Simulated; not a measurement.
# K on Pb(100): change of the work function

Wanted: Δφ(θ) for K/Pb(100), starting from the bridge site.

Method: plane-wave DFT, PBE, built-in PAW.

## 1. The structure

The cell holds 4 atoms: 4 Pb. Its edges and angles: a = 3.500 Å, b = 3.500 Å, c = 25.425 Å, α = 90.0°, β = 90.0°, γ = 90.0°. Vacuum lies along c.

## 2. The clean slab

The bare slab comes first, as the zero from which every change is counted. The two lowest layers are held at bulk places and the upper ones relax. The dipole correction removes the false field that a one-sided slab makes across the periodic vacuum, so each face gets a flat vacuum level of its own.

input.yaml reads:

```yaml
crystal:
  lattice:
    - [3.5001785669, 0.0, 0.0]
    - [0.0, 3.5001785669, 0.0]
    - [0.0, 0.0, 25.425]
  atoms:
    - { symbol: Pb, position: [0.5, 0.5, 0.3539823009] }
    - { symbol: Pb, position: [0.0, 0.0, 0.4513274336] }
    - { symbol: Pb, position: [0.5, 0.5, 0.5486725664] }
    - { symbol: Pb, position: [0.0, 0.0, 0.6460176991] }
kpoints:
  mp_grid: { grid: [9, 9, 1] }
hamiltonian:
  xc: pbe
scf:
  occupations: { method: fermi_dirac, width: 0.1 }
  convergence: { dr2_threshold: 1.0e-08 }
efield:
  axis: 3
  dipole_correction: true
  ramp_position: 0.97
  ramp_width: 0.06
relax:
  f_tol: 0.02
  max_steps: 60
  constraints: [{ sites: [0, 1] }]
output:
  write_potential: true
  write_density: true
  volumetric_format: npy
```

Run with:

```sh
dft run input.yaml --threads 4 --pin off --max-ram 12288MiB --backend cpu --events-out ev --progress --plain --runs-dir out
```

Numbers of over 12 decimals in the logs are rounded to 6 here.

The log of the run:

```text
Engine: dft, aarch64-unknown-linux-gnu
Pseudopotentials: kind: paw
Pseudopotential: Pb, paw, valence charge 14, recommended cutoff 420 eV (normal), Pb.paw
Functional definition: PBE
  parameter kappa = 0.804
  parameter beta = 0.066725
  exchange = pbe_x(kappa = kappa, mu = beta*pi^2/3)
  correlation = pbe_c(beta = beta)
Crystal: 4 atoms, lattice volume = 311.488 Å³
Basis set: ecut = 420 eV, 6073 PW (Γ), exchange–correlation on 48×48×360 points (8 copies of the dense FFT grid, shifted against one another)
Bands: 34, of which v1, the nominal top of the filled ones, is band 28 counted from 1 (27 counted from 0)
Symmetry: 8 space group operations
k-points: 15 of 81
Non-local potential: Pb, projectors of the file, l = 0: 2, l = 1: 2, l = 2: 2, l = 3: 2
PAW form: soft (Blöchl's): semilocal exchange-correlation on the pseudo side does not see the compensation charge
PAW one-centre angular grid: Pb, 590 points (default); XC on 64 Gauss nodes
Initial density: superposition of atomic densities (neutral atoms: chi_scale 0, normalization atom), corrected by the library's trained network
Initial wavefunctions: pseudopotential atomic-orbital guess
Functional: x = pbe(κ = 0.804, μ = 0.219515), c = pbe(β = 0.066725)
SCF iter   1: F=—  HF=-47625.217844 eV  |F-HF|=—  |Δ(HF+E_count)|=         —  Δρ=1.16e-3  dr2=1.37e-2  ethr=1.77e-3  p=0.000 e·Å  D=2.40e-15 V/Å  ΔV_dip=-0.00 eV  dr2_dipole=1.68e-10  V_vac-E_F(+/−)=3.52/3.52 eV  ⟨swp⟩=7.7  Hψ=2326  notcnv=0
efield: sawtooth ramp at fractional position 0.9700 (set: `efield.ramp_position`, or a place that a band, a saddle search or an elastic batch's reference lends), width 0.0600; the density the first Hamiltonian is built on has a dipole p = 0.000 e·Å; the dipole correction subtracts the counter field D = 2.40e-15 V/Å, which shifts the + side's vacuum level by -0.00 eV against the − side's; the planar-averaged density in the ramp window peaks in size at 6.1e-6 e/Å³
preconditioner: auto → LDOS  [insulator: Δε(μ)=0.349 eV  Ē_g=15.807 eV  σ=0.100 eV  W_gap=0.58  n_scr=52 (ndim 8)  ℏωp=15.7 eV  f_vac=0.550  D(μ)=1.53/eV (n_scr^D=6)  ε∞_Penn≈2.0  β→1.0]
SCF iter   2: F=—  HF=-47625.217530 eV  |F-HF|=—  |Δ(HF+E_count)|=   3.13e-4  Δρ=4.62e-4  dr2=3.82e-3  ethr=2.44e-5  p=-0.000 e·Å  D=-3.52e-6 V/Å  ΔV_dip=0.00 eV  dr2_dipole=2.11e-8  V_vac-E_F(+/−)=3.75/3.75 eV  ⟨swp⟩=2.8  Hψ=1143  notcnv=0  defer=1
SCF iter   3: F=—  HF=-47625.217316 eV  |F-HF|=—  |Δ(HF+E_count)|=   2.15e-4  Δρ=2.58e-4  dr2=6.02e-4  ethr=6.82e-6  p=0.000 e·Å  D=6.08e-6 V/Å  ΔV_dip=-0.00 eV  dr2_dipole=1.83e-8  V_vac-E_F(+/−)=3.71/3.71 eV  ⟨swp⟩=2.5  Hψ=925  notcnv=0  defer=1
SCF iter   4: F=—  HF=-47625.217243 eV  |F-HF|=—  |Δ(HF+E_count)|=   7.29e-5  Δρ=4.49e-5  dr2=1.53e-5  ethr=1.07e-6  p=0.000 e·Å  D=1.07e-6 V/Å  ΔV_dip=-0.00 eV  dr2_dipole=1.39e-10  V_vac-E_F(+/−)=3.72/3.72 eV  ⟨swp⟩=2.0  Hψ=855  notcnv=0  defer=1
SCF iter   5: F=—  HF=-47625.217227 eV  |F-HF|=—  |Δ(HF+E_count)|=   1.57e-5  Δρ=1.42e-5  dr2=1.09e-6  ethr=2.73e-8  p=0.000 e·Å  D=4.14e-7 V/Å  ΔV_dip=-0.00 eV  dr2_dipole=4.66e-13  V_vac-E_F(+/−)=3.72/3.72 eV  ⟨swp⟩=2.8  Hψ=960  notcnv=0  defer=1
SCF iter   6: F=—  HF=-47625.217251 eV  |F-HF|=—  |Δ(HF+E_count)|=   2.42e-5  Δρ=3.29e-6  dr2=7.17e-8  ethr=1.95e-9  p=-0.000 e·Å  D=-6.10e-8 V/Å  ΔV_dip=0.00 eV  dr2_dipole=4.22e-12  V_vac-E_F(+/−)=3.73/3.73 eV  ⟨swp⟩=2.8  Hψ=1020  notcnv=0  defer=1
SCF iter   7: F=-47625.217251 eV  HF=-47625.217251 eV  |F-HF|=5.89e-10  |Δ(HF+E_count)|=   3.09e-8  Δρ=1.19e-6  dr2=7.64e-9  ethr=1.79e-11  p=-0.000 e·Å  D=-4.91e-8 V/Å  ΔV_dip=0.00 eV  dr2_dipole=1.58e-12  V_vac-E_F(+/−)=3.73/3.73 eV  ⟨swp⟩=10.1  Hψ=3750  notcnv=0
SCF 1 converged in 7 iterations: F = -47625.217251 eV  dr2 = 7.64e-9
  greatest PAW one-centre occupation: 0.978 electrons in one spin orbital (limit 2), on the Pb atom at site 3 (counted from 0), in its partial waves of l = 2
relax step   1: F+E_penalty+E_count = -47625.21725127 eV  Δ(F+E_penalty+E_count) = +0.000e0 eV  max|allowed force component| = 4.716e-1 eV/Å  Δτ_max = 0.0000 Å  (7 SCF iters, accepted)
Initial density: handed on by an earlier stage of this run
Initial wavefunctions: those handed on with the density
iter 1 solved again at ethr=6.26e-5 eV; its pass at ethr=3.10e-3 eV (dr2=3.51e-2 eV) is discarded
SCF iter   1: F=—  HF=-47625.261358 eV  |F-HF|=—  |Δ(HF+E_count)|=         —  Δρ=1.49e-3  dr2=3.58e-2  ethr=6.26e-5  p=0.000 e·Å  D=6.95e-8 V/Å  ΔV_dip=-0.00 eV  dr2_dipole=8.76e-3  V_vac-E_F(+/−)=3.73/3.73 eV  ⟨swp⟩=1.1  Hψ=2315  notcnv=0  defer=1
efield: sawtooth ramp at fractional position 0.9700 (set: `efield.ramp_position`, or a place that a band, a saddle search or an elastic batch's reference lends), width 0.0600; the density the first Hamiltonian is built on has a dipole p = 0.000 e·Å; the dipole correction subtracts the counter field D = 6.95e-8 V/Å, which shifts the + side's vacuum level by -0.00 eV against the − side's; the planar-averaged density in the ramp window peaks in size at 8.0e-7 e/Å³
preconditioner: auto → LDOS  [insulator: Δε(μ)=0.335 eV  Ē_g=15.803 eV  σ=0.100 eV  W_gap=0.66  n_scr=52 (ndim 8)  ℏωp=15.7 eV  f_vac=0.546  D(μ)=1.60/eV (n_scr^D=6)  ε∞_Penn≈2.0  β→1.0]
SCF iter   2: F=—  HF=-47625.259389 eV  |F-HF|=—  |Δ(HF+E_count)|=   1.97e-3  Δρ=4.41e-4  dr2=4.23e-3  ethr=6.26e-5  p=-0.003 e·Å  D=-1.84e-3 V/Å  ΔV_dip=0.05 eV  dr2_dipole=2.98e-4  V_vac-E_F(+/−)=3.79/3.74 eV  ⟨swp⟩=1.7  Hψ=542  notcnv=0  defer=1
SCF iter   3: F=—  HF=-47625.259010 eV  |F-HF|=—  |Δ(HF+E_count)|=   3.79e-4  Δρ=1.75e-4  dr2=4.43e-4  ethr=7.55e-6  p=-0.001 e·Å  D=-4.76e-4 V/Å  ΔV_dip=0.01 eV  dr2_dipole=5.66e-7  V_vac-E_F(+/−)=3.73/3.72 eV  ⟨swp⟩=2.7  Hψ=889  notcnv=0  defer=1
SCF iter   4: F=—  HF=-47625.258974 eV  |F-HF|=—  |Δ(HF+E_count)|=   3.61e-5  Δρ=4.84e-5  dr2=1.75e-5  ethr=7.91e-7  p=-0.001 e·Å  D=-3.87e-4 V/Å  ΔV_dip=0.01 eV  dr2_dipole=2.93e-6  V_vac-E_F(+/−)=3.73/3.72 eV  ⟨swp⟩=2.7  Hψ=932  notcnv=0  defer=1
SCF iter   5: F=—  HF=-47625.258947 eV  |F-HF|=—  |Δ(HF+E_count)|=   2.70e-5  Δρ=1.01e-5  dr2=4.41e-7  ethr=3.12e-8  p=-0.001 e·Å  D=-3.77e-4 V/Å  ΔV_dip=0.01 eV  dr2_dipole=7.09e-8  V_vac-E_F(+/−)=3.73/3.72 eV  ⟨swp⟩=2.1  Hψ=890  notcnv=0  defer=1
SCF iter   6: F=—  HF=-47625.258976 eV  |F-HF|=—  |Δ(HF+E_count)|=   2.89e-5  Δρ=3.16e-6  dr2=1.54e-7  ethr=7.87e-10  p=-0.001 e·Å  D=-3.77e-4 V/Å  ΔV_dip=0.01 eV  dr2_dipole=5.79e-8  V_vac-E_F(+/−)=3.73/3.72 eV  ⟨swp⟩=2.1  Hψ=939  notcnv=0  defer=1
SCF iter   7: F=-47625.258976 eV  HF=-47625.258976 eV  |F-HF|=6.91e-10  |Δ(HF+E_count)|=  5.82e-11  Δρ=7.46e-7  dr2=3.75e-9  ethr=1.79e-11  p=-0.001 e·Å  D=-3.70e-4 V/Å  ΔV_dip=0.01 eV  dr2_dipole=5.44e-10  V_vac-E_F(+/−)=3.73/3.72 eV  ⟨swp⟩=8.4  Hψ=3864  notcnv=0
SCF 2 converged in 7 iterations: F = -47625.258976 eV  dr2 = 3.75e-9
  greatest PAW one-centre occupation: 0.978 electrons in one spin orbital (limit 2), on the Pb atom at site 0 (counted from 0), in its partial waves of l = 2
relax step   2: F+E_penalty+E_count = -47625.25897594 eV  Δ(F+E_penalty+E_count) = -4.172e-2 eV  max|allowed force component| = 8.561e-2 eV/Å  Δτ_max = 0.1942 Å  (7 SCF iters, accepted)
SCF iter   1: F=—  HF=-47625.260695 eV  |F-HF|=—  |Δ(HF+E_count)|=         —  Δρ=3.23e-4  dr2=1.58e-3  ethr=2.73e-5  p=-0.001 e·Å  D=-3.70e-4 V/Å  ΔV_dip=0.01 eV  dr2_dipole=3.63e-4  V_vac-E_F(+/−)=3.74/3.73 eV  ⟨swp⟩=4.3  Hψ=1427  notcnv=0  defer=1
efield: sawtooth ramp at fractional position 0.9700 (set: `efield.ramp_position`, or a place that a band, a saddle search or an elastic batch's reference lends), width 0.0600; the density the first Hamiltonian is built on has a dipole p = -0.001 e·Å; the dipole correction subtracts the counter field D = -3.70e-4 V/Å, which shifts the + side's vacuum level by +0.01 eV against the − side's; the planar-averaged density in the ramp window peaks in size at 7.8e-7 e/Å³
preconditioner: auto → LDOS  [insulator: Δε(μ)=0.300 eV  Ē_g=15.802 eV  σ=0.100 eV  W_gap=0.63  n_scr=52 (ndim 8)  ℏωp=15.7 eV  f_vac=0.546  D(μ)=1.65/eV (n_scr^D=6)  ε∞_Penn≈2.0  β→1.0]
SCF iter   2: F=—  HF=-47625.260606 eV  |F-HF|=—  |Δ(HF+E_count)|=   8.89e-5  Δρ=9.19e-5  dr2=1.99e-4  ethr=2.82e-6  p=-0.001 e·Å  D=-8.08e-4 V/Å  ΔV_dip=0.02 eV  dr2_dipole=4.31e-9  V_vac-E_F(+/−)=3.75/3.73 eV  ⟨swp⟩=1.1  Hψ=631  notcnv=0  defer=1
SCF iter   3: F=—  HF=-47625.260587 eV  |F-HF|=—  |Δ(HF+E_count)|=   1.91e-5  Δρ=4.06e-5  dr2=2.44e-5  ethr=3.55e-7  p=-0.001 e·Å  D=-6.15e-4 V/Å  ΔV_dip=0.02 eV  dr2_dipole=5.88e-7  V_vac-E_F(+/−)=3.74/3.72 eV  ⟨swp⟩=2.9  Hψ=962  notcnv=0  defer=1
SCF iter   4: F=—  HF=-47625.260566 eV  |F-HF|=—  |Δ(HF+E_count)|=   2.12e-5  Δρ=1.02e-5  dr2=6.17e-7  ethr=4.36e-8  p=-0.001 e·Å  D=-5.56e-4 V/Å  ΔV_dip=0.01 eV  dr2_dipole=1.02e-7  V_vac-E_F(+/−)=3.74/3.73 eV  ⟨swp⟩=2.7  Hψ=940  notcnv=0  defer=1
SCF iter   5: F=—  HF=-47625.260594 eV  |F-HF|=—  |Δ(HF+E_count)|=   2.87e-5  Δρ=2.42e-6  dr2=3.01e-8  ethr=1.10e-9  p=-0.001 e·Å  D=-5.53e-4 V/Å  ΔV_dip=0.01 eV  dr2_dipole=1.43e-9  V_vac-E_F(+/−)=3.74/3.73 eV  ⟨swp⟩=2.0  Hψ=898  notcnv=0  defer=1
SCF iter   6: F=-47625.260594 eV  HF=-47625.260594 eV  |F-HF|=8.05e-9  |Δ(HF+E_count)|=   2.77e-8  Δρ=7.36e-7  dr2=7.56e-9  ethr=1.79e-11  p=-0.001 e·Å  D=-5.52e-4 V/Å  ΔV_dip=0.01 eV  dr2_dipole=2.85e-9  V_vac-E_F(+/−)=3.74/3.73 eV  ⟨swp⟩=9.2  Hψ=3587  notcnv=0
SCF 3 converged in 6 iterations: F = -47625.260594 eV  dr2 = 7.56e-9
relax step   3: F+E_penalty+E_count = -47625.26059425 eV  Δ(F+E_penalty+E_count) = -1.618e-3 eV  max|allowed force component| = 7.828e-3 eV/Å  Δτ_max = 0.0412 Å  (6 SCF iters, accepted)
NSCF: frozen V_eff on 15 k-points
the band table was solved once a step of the walk had ended and its energy, with any forces and stress, was formed, with the checks that follow a solve (2601 applications of the Hamiltonian). They found nothing against the state; the energy, forces and stress were not computed again (output.eigenvalues in the input reference)
SCF converged after 6 iterations
Free energy (F): -47625.260594 eV
Harris-Foulkes:  -47625.260594 eV  (|F-HF|=8.05e-9)
Internal energy: -47625.203042 eV  (E = F + TS)
E sigma→0 (E₀):  -47625.231818 eV
Entropy (-TS):   -0.057552 eV (-14.388 meV/atom)
Fermi energy:    2.044991 eV
Dipole field:    D = -0.000494 V/Å  (p = -0.000851 e·Å, saw-weighted, corrected)
Work function:   Φ+ = 3.7400 eV   Φ− = 3.7274 eV
Levels:          The Fermi level and band energies are counted from a zero that moves with the ramp; work functions are not
--- Per-component energies (eV) ---
  E_band       = -649.225492
  E_kinetic    = 1152.853739
  E_local      = -40635.833998  (includes V_loc(G=0)·N_el)
  E_nonlocal   = 1398.064950
  E_hartree    = 19651.001352
  E_xc         = -881.201510
  E_vxc        = -527.329328  (∫ρ·V_xc dr)
  E_paw        = -41622.232326  (= ΣΔE_a)
  E_vpaw       = -1338.982204  (= ΣTr[D̂ρ^β])
  E_aug_tail   = 0.000194  (compensation charges beyond the density's cutoff)
  E_efield     = 0.000000  (sawtooth field / dipole correction)
  E_vefield    = 0.002469  (∫n·V_field dr)
  E_ewald      = 13312.144556
  E_smearing   = -0.057552  (= −TS)
  E_closure    = -0.000000  (closes the sum)
  Σ components = -47625.260594   (vs F -47625.260594, Δ=0.00e0)
--- Forces (eV/Å), atoms counted from 1 ---
  atom   1  Pb     0.00000000     0.00000000     0.18044349
  atom   2  Pb    -0.00000000     0.00000000    -0.19416792
  atom   3  Pb     0.00000000     0.00000000     0.00589815
  atom   4  Pb     0.00000000     0.00000000     0.00782756
  max |Σ_I F_I| component: 1.27e-6 eV/Å
--- Band table (eV; the first three rows and the last of 15) ---
  k-point 0: bands = [... 24 lower, -0.5789, 1.3368, 3.7096, 4.5166, 4.5166, 5.2547, 5.2958, 5.2958, ... 2 higher]
  k-point 1: bands = [... 24 lower, -0.4210, 1.2903, 2.9417, 3.3738, 4.6954, 4.7439, 4.8815, 5.4600, ... 2 higher]
  k-point 2: bands = [... 24 lower, -0.0748, 0.5212, 1.2290, 2.1647, 3.3430, 4.3123, 5.0555, 5.2159, ... 2 higher]
  k-point 14: bands = [... 24 lower, -0.7134, -0.3797, 0.0606, 0.1341, 1.3110, 1.8639, 2.4568, 3.1906, ... 2 higher]
--- Relaxed structure (3 steps of the walk, 3 accepted, 0 SCFs on fresh bases) ---
  F+E_penalty+E_count = -47625.26059425 eV   max|allowed force component| = 7.828e-3 eV/Å
  atoms:
    - { symbol: Pb, position: [0.5, 0.5, 0.3539823009] }
    - { symbol: Pb, position: [0.0, 0.0, 0.451327] }
    - { symbol: Pb, position: [0.5, 0.5, 0.557934] }
    - { symbol: Pb, position: [6.728979052708953e-18, 0.0, 0.650786] }
```

Elapsed: 10 s, on 4 threads of Arm Neoverse V1, shared host; peak memory 0.61 GiB; 39 s of CPU time.

Relaxation path:

| step | energy less that of the first step (eV) | largest force component (eV/Å) |
| --- | --- | --- |
| 1 | 0.0000 | 0.4716 |
| 2 | -0.0417 | 0.0856 |
| 3 | -0.0433 | 0.0078 |

Forces are held to the 8 operations that the run works with; a distortion that breaks them can't arise in this run.

The atoms that moved most (Å):

| atom | dx | dy | dz | length |
| --- | --- | --- | --- | --- |
| Pb3 | 0.000 | 0.000 | 0.235 | 0.235 |
| Pb4 | 0.000 | 0.000 | 0.121 | 0.121 |

The relaxed structure:

```xyz
4
Lattice="3.5002 0.0000 0.0000 0.0000 3.5002 0.0000 0.0000 0.0000 25.4250" Properties=species:S:1:pos:R:3
Pb    1.7501    1.7501    9.0000
Pb    0.0000    0.0000   11.4750
Pb    1.7501    1.7501   14.1855
Pb    0.0000    0.0000   16.5462
```

This step gave:

| Quantity | Value |
| --- | --- |
| energy at zero smearing | -47625.2318 eV |
| work function, upper face | 3.740 eV |
| dipole along the normal | -8.51e-4 e·Å |

Running mean over 2.475 Å of the planar mean; the ramp of the sawtooth is left out. Electron's electrostatic potential energy less the Fermi level against z:

| z (Å) | electron's electrostatic potential energy less the Fermi level (eV) |
| --- | --- |
| 3.0 | 3.73 |
| 3.5 | 3.73 |
| 4.0 | 3.73 |
| 4.5 | 3.72 |
| 5.0 | 3.72 |
| 5.5 | 3.69 |
| 6.0 | 3.62 |
| 6.5 | 3.39 |
| 7.0 | 2.55 |
| 7.5 | 0.367 |
| 8.0 | -2.33 |
| 8.5 | -4.54 |
| 9.0 | -5.37 |
| 9.5 | -5.55 |
| 10.0 | -5.58 |
| 10.5 | -5.59 |
| 11.0 | -5.57 |
| 11.5 | -5.47 |
| 12.0 | -5.05 |
| 12.5 | -4.46 |
| 13.0 | -4.40 |
| 13.5 | -4.81 |
| 14.0 | -5.46 |
| 14.5 | -5.80 |
| 15.0 | -6.15 |
| 15.5 | -6.19 |
| 16.0 | -5.98 |
| 16.5 | -5.50 |
| 17.0 | -4.69 |
| 17.5 | -2.56 |
| 18.0 | 0.136 |
| 18.5 | 2.43 |
| 19.0 | 3.36 |
| 19.5 | 3.62 |
| 20.0 | 3.70 |
| 20.5 | 3.73 |
| 21.0 | 3.74 |
| 21.5 | 3.74 |
| 22.0 | 3.74 |

The relaxation took 3 steps and lowered the energy by 0.043 eV; the largest force on the free atoms ends at 0.0078 eV/Å.

The work function of the upper face is 3.74 eV.

[end of part 1 of 5]

[Logs are printed without paths, hosts, clocks, repeated set-up lines and the standing remarks that a program may print on its own settings, such as how far it seeks lower states.]

[Hosts, paths, dates, database ids (printed as entryN), source tags and the programs' standing remarks are cut or masked in the printed files.]

[Maps of the electrostatic potential energy from the program leave out the sawtooth potential of an applied field or a dipole correction, so their vacuum need not be flat; planar profiles and work functions include it.]
